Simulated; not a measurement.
# Transmission past a defect: zigzag graphene nanoribbon (N = 4, H edges), B and B in place of neighbours C and C, part 3 of 5

Wanted: the relaxed defect and the transmission past it, beside the channels of the perfect wire.

DFT PBE, plane waves, PAW; relaxation of a wire's period (the session's first sound run).

So far, conductance of the lead as this run defines it (G₀): step 3 (the wire at its relaxed period) 1.00.

### 4. Relaxing the junction

This step: DFT PBE, plane waves, PAW; relaxation of a junction in a wire, ends held.

System of this step: zigzag graphene nanoribbon (N = 4, H edges), B and B in place of neighbours C and C. The cell holds 90 atoms: 18 H, 70 C and 2 B. Its edges and angles: a = 16.240 Å, b = 7.000 Å, c = 22.162 Å, α = 90.0°, β = 90.0°, γ = 90.0°. Regions: held atoms, 60 atoms (12 H and 48 C); free atoms, 30 atoms (6 H, 22 C and 2 B). Vacuum lies along a and b. The structure's axis is c.

30 atoms at the defect are free to relax, while 60 stay where the perfect wire has them, so that the ends still repeat as a lead. The cutoff is set under the files' recommended one to save time.

File input.yaml:

```yaml
crystal:
  lattice:
    - [16.24, 0.0, 0.0]
    - [0.0, 7.0, 0.0]
    - [0.0, 0.0, 22.1619184381]
  atoms:
    - { symbol: H, position: [0.214140537, 0.5, 0.0] }
    - { symbol: C, position: [0.28138967, 0.5, 0.0], spin: 0.13 }
    - { symbol: C, position: [0.455769488, 0.5, 0.0] }
    - { symbol: C, position: [0.544230512, 0.5, 0.0] }
    - { symbol: C, position: [0.71861033, 0.5, 0.0], spin: 0.13 }
    - { symbol: H, position: [0.785859463, 0.5, 0.0] }
    - { symbol: C, position: [0.323314848, 0.5, 0.055555556] }
    - { symbol: C, position: [0.412337909, 0.5, 0.055555556] }
    - { symbol: C, position: [0.587662091, 0.5, 0.055555556] }
    - { symbol: C, position: [0.676685152, 0.5, 0.055555556] }
    - { symbol: H, position: [0.214140537, 0.5, 0.111111111] }
    - { symbol: C, position: [0.28138967, 0.5, 0.111111111], spin: 0.13 }
    - { symbol: C, position: [0.455769488, 0.5, 0.111111111] }
    - { symbol: C, position: [0.544230512, 0.5, 0.111111111] }
    - { symbol: C, position: [0.71861033, 0.5, 0.111111111], spin: 0.13 }
    - { symbol: H, position: [0.785859463, 0.5, 0.111111111] }
    - { symbol: C, position: [0.323314848, 0.5, 0.166666667] }
    - { symbol: C, position: [0.412337909, 0.5, 0.166666667] }
    - { symbol: C, position: [0.587662091, 0.5, 0.166666667] }
    - { symbol: C, position: [0.676685152, 0.5, 0.166666667] }
    - { symbol: H, position: [0.214140537, 0.5, 0.222222222] }
    - { symbol: C, position: [0.28138967, 0.5, 0.222222222], spin: 0.13 }
    - { symbol: C, position: [0.455769488, 0.5, 0.222222222] }
    - { symbol: C, position: [0.544230512, 0.5, 0.222222222] }
    - { symbol: C, position: [0.71861033, 0.5, 0.222222222], spin: 0.13 }
    - { symbol: H, position: [0.785859463, 0.5, 0.222222222] }
    - { symbol: C, position: [0.323314848, 0.5, 0.277777778] }
    - { symbol: C, position: [0.412337909, 0.5, 0.277777778] }
    - { symbol: C, position: [0.587662091, 0.5, 0.277777778] }
    - { symbol: C, position: [0.676685152, 0.5, 0.277777778] }
    - { symbol: H, position: [0.214140537, 0.5, 0.333333333] }
    - { symbol: C, position: [0.28138967, 0.5, 0.333333333], spin: 0.13 }
    - { symbol: C, position: [0.455769488, 0.5, 0.333333333] }
    - { symbol: C, position: [0.544230512, 0.5, 0.333333333] }
    - { symbol: C, position: [0.71861033, 0.5, 0.333333333], spin: 0.13 }
    - { symbol: H, position: [0.785859463, 0.5, 0.333333333] }
    - { symbol: C, position: [0.323314848, 0.5, 0.388888889] }
    - { symbol: C, position: [0.412337909, 0.5, 0.388888889] }
    - { symbol: C, position: [0.587662091, 0.5, 0.388888889] }
    - { symbol: C, position: [0.676685152, 0.5, 0.388888889] }
    - { symbol: H, position: [0.214140537, 0.5, 0.444444444] }
    - { symbol: C, position: [0.28138967, 0.5, 0.444444444], spin: 0.13 }
    - { symbol: B, position: [0.455769488, 0.5, 0.444444444], spin: 0.2 }
    - { symbol: B, position: [0.544230512, 0.5, 0.444444444] }
    - { symbol: C, position: [0.71861033, 0.5, 0.444444444], spin: 0.13 }
    - { symbol: H, position: [0.785859463, 0.5, 0.444444444] }
    - { symbol: C, position: [0.323314848, 0.5, 0.5] }
    - { symbol: C, position: [0.412337909, 0.5, 0.5] }
    - { symbol: C, position: [0.587662091, 0.5, 0.5] }
    - { symbol: C, position: [0.676685152, 0.5, 0.5] }
    - { symbol: H, position: [0.214140537, 0.5, 0.555555556] }
    - { symbol: C, position: [0.28138967, 0.5, 0.555555556], spin: 0.13 }
    - { symbol: C, position: [0.455769488, 0.5, 0.555555556] }
    - { symbol: C, position: [0.544230512, 0.5, 0.555555556] }
    - { symbol: C, position: [0.71861033, 0.5, 0.555555556], spin: 0.13 }
    - { symbol: H, position: [0.785859463, 0.5, 0.555555556] }
    - { symbol: C, position: [0.323314848, 0.5, 0.611111111] }
    - { symbol: C, position: [0.412337909, 0.5, 0.611111111] }
    - { symbol: C, position: [0.587662091, 0.5, 0.611111111] }
    - { symbol: C, position: [0.676685152, 0.5, 0.611111111] }
    - { symbol: H, position: [0.214140537, 0.5, 0.666666667] }
    - { symbol: C, position: [0.28138967, 0.5, 0.666666667], spin: 0.13 }
    - { symbol: C, position: [0.455769488, 0.5, 0.666666667] }
    - { symbol: C, position: [0.544230512, 0.5, 0.666666667] }
    - { symbol: C, position: [0.71861033, 0.5, 0.666666667], spin: 0.13 }
    - { symbol: H, position: [0.785859463, 0.5, 0.666666667] }
    - { symbol: C, position: [0.323314848, 0.5, 0.722222222] }
    - { symbol: C, position: [0.412337909, 0.5, 0.722222222] }
    - { symbol: C, position: [0.587662091, 0.5, 0.722222222] }
    - { symbol: C, position: [0.676685152, 0.5, 0.722222222] }
    - { symbol: H, position: [0.214140537, 0.5, 0.777777778] }
    - { symbol: C, position: [0.28138967, 0.5, 0.777777778], spin: 0.13 }
    - { symbol: C, position: [0.455769488, 0.5, 0.777777778] }
    - { symbol: C, position: [0.544230512, 0.5, 0.777777778] }
    - { symbol: C, position: [0.71861033, 0.5, 0.777777778], spin: 0.13 }
    - { symbol: H, position: [0.785859463, 0.5, 0.777777778] }
    - { symbol: C, position: [0.323314848, 0.5, 0.833333333] }
    - { symbol: C, position: [0.412337909, 0.5, 0.833333333] }
    - { symbol: C, position: [0.587662091, 0.5, 0.833333333] }
    - { symbol: C, position: [0.676685152, 0.5, 0.833333333] }
    - { symbol: H, position: [0.214140537, 0.5, 0.888888889] }
    - { symbol: C, position: [0.28138967, 0.5, 0.888888889], spin: 0.13 }
    - { symbol: C, position: [0.455769488, 0.5, 0.888888889] }
    - { symbol: C, position: [0.544230512, 0.5, 0.888888889] }
    - { symbol: C, position: [0.71861033, 0.5, 0.888888889], spin: 0.13 }
    - { symbol: H, position: [0.785859463, 0.5, 0.888888889] }
    - { symbol: C, position: [0.323314848, 0.5, 0.944444444] }
    - { symbol: C, position: [0.412337909, 0.5, 0.944444444] }
    - { symbol: C, position: [0.587662091, 0.5, 0.944444444] }
    - { symbol: C, position: [0.676685152, 0.5, 0.944444444] }
magnetization:
  spin_polarized: true
kpoints:
  mp_grid: { grid: [1, 1, 2] }
scf:
  occupations: { method: fermi_dirac, width: 0.1 }
hamiltonian:
  xc: pbe
relax:
  constraints:
    - { sites: [0, 1, 2, 3, 4, 5, 6, 7, 8, 9, 10, 11, 12, 13, 14, 15, 16, 17, 18, 19, 20, 21, 22, 23, 24, 25, 26, 27, 28, 29, 60, 61, 62, 63, 64, 65, 66, 67, 68, 69, 70, 71, 72, 73, 74, 75, 76, 77, 78, 79, 80, 81, 82, 83, 84, 85, 86, 87, 88, 89] }
  f_tol: 0.06
  max_steps: 35
basis:
  ecutwfc: "350 eV"
```

Command:

```console
$ dft run input.yaml --threads 4 --pin off --max-ram 16384MiB --backend cpu --events-out ev --progress --plain --runs-dir out
```

Numbers of over 12 decimals in the logs are rounded to 6 here.

Log:

```text
[...]
Warning: crystal.symmetry: narrowed to the stabiliser of the relax constraints — unitary ops 4 → 2; lowered at sites 26, 27, 28, 29, 56, 57, 58, 59 (the operations that carried what is held of a site onto what its image site leaves free; the constrained walk keeps no symmetry that its constraints do not admit)
[...]
Crystal: 90 atoms, lattice volume = 2519.367 Å³
Basis set: ecut = 350 eV, 37467 PW (Γ), exchange–correlation on 200×90×288 points (8 copies of the dense FFT grid, shifted against one another)
Bands: 244, of which v1, the nominal top of the filled ones, is band 152 counted from 1 (151 counted from 0)
Symmetry: 2 space group operations
k-points: 2
[...]
Starting moments: Σ|m| = 2.54 μB on 19 of 90 sites
[...]
SCF iter   1: F=—  HF=-18210.631901 eV  |F-HF|=—  |Δ(HF+E_count)|=         —  Δρ=3.71e-2 (↑3.57e-2 ↓3.71e-2)  dr2=1.51e2  dr2_m=4.73e-2  M=0.899 μB ∫|m|=1.302 μB  β_m=0.30  ethr=3.10e-3  ⟨swp⟩=5.0  Hψ=4288  notcnv=0  defer=195
[...]
SCF iter  23: F=—  HF=-18153.622055 eV  |F-HF|=—  |Δ(HF+E_count)|=   8.48e-4  Δρ=1.47e-4 (↑1.47e-4 ↓1.25e-4)  dr2=2.29e-3  dr2_m=3.09e-4  M=2.004 μB ∫|m|=2.779 μB  β_m=0.30  ethr=2.24e-9  ⟨swp⟩=3.0  Hψ=1912  notcnv=0  defer=296
[...]
spin-set hold released at iteration 23 (site moments' squared step at or under half its running peak, from the soft ceiling on): the magnetisation degrees of freedom join the quasi-Newton model from the next iteration; the mixer history was flushed
SCF iter  24: F=—  HF=-18153.622330 eV  |F-HF|=—  |Δ(HF+E_count)|=   2.75e-4  Δρ=1.36e-4 (↑1.36e-4 ↓1.17e-4)  dr2=1.61e-3  dr2_m=2.86e-4  M=2.023 μB ∫|m|=2.810 μB  β_m=0.34  ethr=2.24e-9  ⟨swp⟩=3.0  Hψ=1534  notcnv=0  defer=296
[...]
SCF iter  29: F=-18153.624098 eV  HF=-18153.624100 eV  |F-HF|=1.54e-6  |Δ(HF+E_count)|=   1.59e-5  Δρ=4.91e-6 (↑4.91e-6 ↓4.63e-6)  dr2=2.53e-6  dr2_m=2.27e-7  M=2.302 μB ∫|m|=3.290 μB  ethr=1.59e-9  ⟨swp⟩=3.0  Hψ=2197  notcnv=0
SCF 1 converged in 29 iterations: F = -18153.624098 eV  dr2 = 2.53e-6
[...]
relax step   1: F+E_penalty+E_count = -18153.62409835 eV  Δ(F+E_penalty+E_count) = +0.000e0 eV  max|allowed force component| = 2.916e0 eV/Å  Δτ_max = 0.0000 Å  (29 SCF iters, dr2 threshold 9.00e-5 eV, accepted)
[...]
SCF iter  13: F=-18154.419907 eV  HF=-18154.419907 eV  |F-HF|=7.09e-8  |Δ(HF+E_count)|=   2.04e-6  Δρ=3.62e-6 (↑3.62e-6 ↓3.35e-6)  dr2=3.63e-7  dr2_m=2.11e-7  M=2.404 μB ∫|m|=3.418 μB  ethr=9.65e-10  ⟨swp⟩=1.0  Hψ=2295  notcnv=0
SCF 2 converged in 13 iterations: F = -18154.419907 eV  dr2 = 3.63e-7
[...]
relax step   2: F+E_penalty+E_count = -18154.41990721 eV  Δ(F+E_penalty+E_count) = -7.958e-1 eV  max|allowed force component| = 1.107e0 eV/Å  Δτ_max = 0.0660 Å  (13 SCF iters, dr2 threshold 1.00e-4 eV, accepted)
[...]
SCF iter  10: F=-18154.557002 eV  HF=-18154.557002 eV  |F-HF|=4.64e-7  |Δ(HF+E_count)|=   3.02e-6  Δρ=4.54e-6 (↑4.54e-6 ↓3.70e-6)  dr2=1.18e-6  dr2_m=2.32e-7  M=2.496 μB ∫|m|=3.515 μB  ethr=9.17e-10  ⟨swp⟩=1.0  Hψ=2327  notcnv=0
SCF 3 converged in 10 iterations: F = -18154.557002 eV  dr2 = 1.18e-6
[...]
relax step   3: F+E_penalty+E_count = -18154.55700197 eV  Δ(F+E_penalty+E_count) = -1.371e-1 eV  max|allowed force component| = 1.380e-1 eV/Å  Δτ_max = 0.0407 Å  (10 SCF iters, dr2 threshold 7.66e-5 eV, accepted)
[...]
relax step   4: F+E_penalty+E_count = -18154.55971494 eV  Δ(F+E_penalty+E_count) = -2.713e-3 eV  max|allowed force component| = 7.286e-2 eV/Å  Δτ_max = 0.0103 Å  (10 SCF iters, accepted)
SCF iter   1: F=—  HF=-18154.560555 eV  |F-HF|=—  |Δ(HF+E_count)|=         —  Δρ=3.32e-5 (↑3.24e-5 ↓3.32e-5)  dr2=1.02e-4  dr2_m=1.01e-7  M=2.501 μB ∫|m|=3.514 μB  β_m=0.30  ethr=2.29e-7  ⟨swp⟩=5.0  Hψ=1958  notcnv=0  defer=291
[...]
SCF iter   7: F=-18154.559844 eV  HF=-18154.559844 eV  |F-HF|=4.29e-9  |Δ(HF+E_count)|=   1.16e-8  Δρ=2.01e-7 (↑2.01e-7 ↓1.88e-7)  dr2=2.01e-9  dr2_m=5.73e-10  M=2.502 μB ∫|m|=3.515 μB  ethr=3.31e-12  ⟨swp⟩=1.0  Hψ=2206  notcnv=0
SCF 5 converged in 7 iterations: F = -18154.559844 eV  dr2 = 2.01e-9
relax step   5: F+E_penalty+E_count = -18154.55984397 eV  Δ(F+E_penalty+E_count) = -1.290e-4 eV  max|allowed force component| = 2.628e-3 eV/Å  Δτ_max = 0.0010 Å  (7 SCF iters, accepted)
SCF converged after 7 iterations
Magnetization: 2.5020 μB (153.2510 up, 150.7490 down)
Absolute magnetization: 3.5153 μB (∫|ρ↑−ρ↓|, with the PAW one-centre terms)
[...]
Per-site moments (μB) at R_I (Å): [(-0.000972548, 0.450501941967), (0.025207, 0.450501941967), (-0.0017278, 0.585312), (-0.0017278, 0.585312), (0.025207, 0.450502), (-0.000972545, 0.450502), (-0.010077, 0.580362), (0.0079748, 0.585312), (0.00797479, 0.585312), (-0.010077, 0.580362), (-0.00102008, 0.450501941967), (0.026407, 0.450501941967), (-0.00125322, 0.585312), (-0.00125322, 0.585312), (0.026407, 0.450502), (-0.0 [...]
Free energy (F): -18154.559844 eV
[...]
Internal energy: -18154.156525 eV  (E = F + TS)
E sigma→0 (E₀):  -18154.358185 eV
Entropy (-TS):   -0.403318 eV (-4.481 meV/atom)
Fermi energy:    -1.265778 eV
[...]
--- Forces (eV/Å), atoms counted from 1 ---
  atom   1  H     -0.03950436     0.00000000     0.00024972
  atom   2  C      0.04342997    -0.00000000     0.05871510
  atom   3  C      0.04787673     0.00000000    -0.00596162
  atom   4  C     -0.04787676     0.00000000    -0.00596160
  atom   5  C     -0.04342973    -0.00000000     0.05871468
  atom   6  H      0.03950427    -0.00000000     0.00024971
  atom   7  C      0.02282382     0.00000000    -0.11359989
  atom   8  C      0.00506361     0.00000000     0.03885724
  atom   9  C     -0.00506425     0.00000000     0.03885714
  atom  10  C     -0.02282328     0.00000000    -0.11359952
  atom  11  H     -0.04221682     0.00000000    -0.00015902
  atom  12  C      0.03518992     0.00000000     0.13704406
  atom  13  C      0.09227013    -0.00000000    -0.10751329
  atom  14  C     -0.09227006    -0.00000000    -0.10751297
  atom  15  C     -0.03518927     0.00000000     0.13704303
  atom  16  H      0.04221672     0.00000000    -0.00015909
  atom  17  C     -0.01102448     0.00000000    -0.18664813
  atom  18  C      0.10754660     0.00000000     0.19436134
  atom  19  C     -0.10754726     0.00000000     0.19436088
  atom  20  C      0.01102384    -0.00000000    -0.18664842
  atom  21  H     -0.03973726    -0.00000000    -0.00400309
  atom  22  C      0.12983115    -0.00000000     0.02148513
  atom  23  C     -0.00931342    -0.00000000    -0.40349550
  atom  24  C      0.00931467    -0.00000000    -0.40349734
  atom  25  C     -0.12983316    -0.00000000     0.02148523
  atom  26  H      0.03973724    -0.00000000    -0.00400292
  atom  27  C     -0.46484123     0.00000000    -0.32910561
  atom  28  C     -0.00434930    -0.00000000    -0.19734280
  atom  29  C      0.00435007    -0.00000000    -0.19734613
  atom  30  C      0.46485009     0.00000000    -0.32910806
  atom  31  H      0.00114880    -0.00000000     0.00005948
  atom  32  C     -0.00007922    -0.00000000     0.00092494
  atom  33  C     -0.00035929    -0.00000000    -0.00075356
  atom  34  C      0.00035358     0.00000000    -0.00075866
  atom  35  C      0.00004580    -0.00000000     0.00094088
  atom  36  H     -0.00113348    -0.00000000     0.00005416
  atom  37  C      0.00028507     0.00000000    -0.00222815
  atom  38  C     -0.00040408    -0.00000000    -0.00023582
  atom  39  C      0.00042399     0.00000000    -0.00021363
  atom  40  C     -0.00029227    -0.00000000    -0.00222617
[...]
atom  79  C     -0.00409330     0.00000000    -0.04335954
  atom  80  C     -0.02758627    -0.00000000     0.11918598
  atom  81  H     -0.03958393    -0.00000000    -0.00018149
  atom  82  C      0.04385495     0.00000000    -0.06094954
  atom  83  C      0.04801977    -0.00000000     0.01207998
  atom  84  C     -0.04801920    -0.00000000     0.01208002
  atom  85  C     -0.04385490    -0.00000000    -0.06094985
  atom  86  H      0.03958393     0.00000000    -0.00018148
  atom  87  C      0.04400319    -0.00000000     0.00036164
  atom  88  C     -0.03300014    -0.00000000    -0.00258208
  atom  89  C      0.03299933    -0.00000000    -0.00258270
  atom  90  C     -0.04400279     0.00000000     0.00036195
  max |Σ_I F_I| component: 1.14e-6 eV/Å
--- Relaxed structure (5 steps of the walk, 5 accepted, 0 SCFs on fresh bases) ---
  F+E_penalty+E_count = -18154.55984397 eV   max|allowed force component| = 2.628e-3 eV/Å
  atoms:
    - { symbol: H, position: [0.214140537, 0.500000, -5.5555539798154047e-11] }
    - { symbol: C, position: [0.28138967, 0.500000, -5.5555539798154047e-11] }
    - { symbol: C, position: [0.455769, 0.500000, -5.5555539798154047e-11] }
    - { symbol: C, position: [0.544230512, 0.500000, -5.5555539798154047e-11] }
    - { symbol: C, position: [0.71861033, 0.500000, -5.5555539798154047e-11] }
    - { symbol: H, position: [0.785859, 0.500000, -5.5555539798154047e-11] }
    - { symbol: C, position: [0.323314848, 0.500000, 0.055556] }
    - { symbol: C, position: [0.412337909, 0.500000, 0.055556] }
    - { symbol: C, position: [0.587662091, 0.500000, 0.055556] }
    - { symbol: C, position: [0.676685152, 0.500000, 0.055556] }
    - { symbol: H, position: [0.214140537, 0.500000, 0.111111] }
    - { symbol: C, position: [0.28138967, 0.500000, 0.111111] }
    - { symbol: C, position: [0.455769, 0.500000, 0.111111] }
    - { symbol: C, position: [0.544230512, 0.500000, 0.111111] }
    - { symbol: C, position: [0.71861033, 0.500000, 0.111111] }
    - { symbol: H, position: [0.785859, 0.500000, 0.111111] }
    - { symbol: C, position: [0.323314848, 0.500000, 0.166667] }
    - { symbol: C, position: [0.412337909, 0.500000, 0.166667] }
    - { symbol: C, position: [0.587662091, 0.500000, 0.166667] }
    - { symbol: C, position: [0.676685152, 0.500000, 0.166667] }
    - { symbol: H, position: [0.214140537, 0.500000, 0.222222] }
    - { symbol: C, position: [0.28138967, 0.500000, 0.222222] }
    - { symbol: C, position: [0.455769, 0.500000, 0.222222] }
    - { symbol: C, position: [0.544230512, 0.500000, 0.222222] }
    - { symbol: C, position: [0.71861033, 0.500000, 0.222222] }
    - { symbol: H, position: [0.785859, 0.500000, 0.222222] }
    - { symbol: C, position: [0.323314848, 0.500000, 0.277778] }
    - { symbol: C, position: [0.412337909, 0.500000, 0.277778] }
    - { symbol: C, position: [0.587662091, 0.500000, 0.277778] }
    - { symbol: C, position: [0.676685152, 0.500000, 0.277778] }
    - { symbol: H, position: [0.210270, 0.500000, 0.329414] }
    - { symbol: C, position: [0.277579, 0.500000, 0.332067] }
    - { symbol: C, position: [0.454588, 0.500000, 0.333045] }
    - { symbol: C, position: [0.545412, 0.500000, 0.333045] }
    - { symbol: C, position: [0.722421, 0.500000, 0.332067] }
    - { symbol: H, position: [0.789730, 0.500000, 0.329414] }
    - { symbol: C, position: [0.318595, 0.500000, 0.387659] }
    - { symbol: C, position: [0.407013, 0.500000, 0.386483] }
    - { symbol: C, position: [0.592987, 0.500000, 0.386483] }
    - { symbol: C, position: [0.681405, 0.500000, 0.387659] }
    - { symbol: H, position: [0.209778, 0.500000, 0.444526] }
    - { symbol: C, position: [0.277188, 0.500000, 0.444551] }
    - { symbol: B, position: [0.451509, 0.500000, 0.444643] }
    - { symbol: B, position: [0.548491, 0.500000, 0.444643] }
    - { symbol: C, position: [0.722812, 0.500000, 0.444551] }
    - { symbol: H, position: [0.790222, 0.500000, 0.444526] }
    - { symbol: C, position: [0.318488, 0.500000, 0.501503] }
    - { symbol: C, position: [0.406952, 0.500000, 0.502781] }
    - { symbol: C, position: [0.593048, 0.500000, 0.502781] }
    - { symbol: C, position: [0.681512, 0.500000, 0.501503] }
    - { symbol: H, position: [0.209826, 0.500000, 0.559399] }
    - { symbol: C, position: [0.277154, 0.500000, 0.556962] }
    - { symbol: C, position: [0.454472, 0.500000, 0.556256] }
[...]
- { symbol: H, position: [0.790174, 0.500000, 0.559399] }
[...]
- { symbol: H, position: [0.214140537, 0.500000, 0.666667] }
[...]
- { symbol: H, position: [0.785859, 0.500000, 0.666667] }
[...]
- { symbol: H, position: [0.214140537, 0.500000, 0.777778] }
[...]
- { symbol: H, position: [0.785859, 0.500000, 0.777778] }
    - { symbol: C, position: [0.323314848, 0.500000, 0.833333] }
    - { symbol: C, position: [0.412337909, 0.500000, 0.833333] }
    - { symbol: C, position: [0.587662091, 0.500000, 0.833333] }
    - { symbol: C, position: [0.676685152, 0.500000, 0.833333] }
    - { symbol: H, position: [0.214140537, 0.500000, 0.888889] }
    - { symbol: C, position: [0.28138967, 0.500000, 0.888889] }
    - { symbol: C, position: [0.455769, 0.500000, 0.888889] }
    - { symbol: C, position: [0.544230512, 0.500000, 0.888889] }
    - { symbol: C, position: [0.71861033, 0.500000, 0.888889] }
    - { symbol: H, position: [0.785859, 0.500000, 0.888889] }
    - { symbol: C, position: [0.323314848, 0.500000, 0.944444] }
    - { symbol: C, position: [0.412337909, 0.500000, 0.944444] }
    - { symbol: C, position: [0.587662091, 0.500000, 0.944444] }
    - { symbol: C, position: [0.676685152, 0.500000, 0.944444] }
```

Run time: 4.3 min. Hardware: 4 threads of Arm Neoverse V2, shared host; peak memory 7.2 GiB; 16 min of CPU time.

Step by step:

```tsv
step	energy less that of the first step (eV)	largest force component (eV/Å)
1	0.0000	2.9157
2	-0.7958	1.1068
3	-0.9329	0.1380
4	-0.9356	0.0729
5	-0.9357	0.0026
```

The atoms that moved most (Å):

```tsv
atom	dx	dy	dz	length
H51	-0.070	0.000	0.085	0.110
H56	0.070	0.000	0.085	0.110
H31	-0.063	0.000	-0.087	0.107
H36	0.063	0.000	-0.087	0.107
C48	-0.087	0.000	0.062	0.107
C49	0.087	0.000	0.062	0.107
C39	0.086	0.000	-0.053	0.102
C38	-0.086	0.000	-0.053	0.102
```

Numbers from this step:

* energy at zero smearing: -18154.3582 eV
* total moment: 2.502 μB
* absolute moment: 3.515 μB

The largest force component on a free atom ends at 0.003 eV/Å, under the limit of 0.06. The first B ends nearest to C at 1.48 Å, C at 1.48 Å and B at 1.57 Å.

(Continued in part 4 of 5.)

[Logs are printed without paths, hosts, clocks, repeated set-up lines and the standing remarks that a program may print on its own settings, such as how far it seeks lower states.]

[Hosts, paths, dates, database ids (printed as entryN), source tags and the programs' standing remarks are cut or masked in the printed files.]
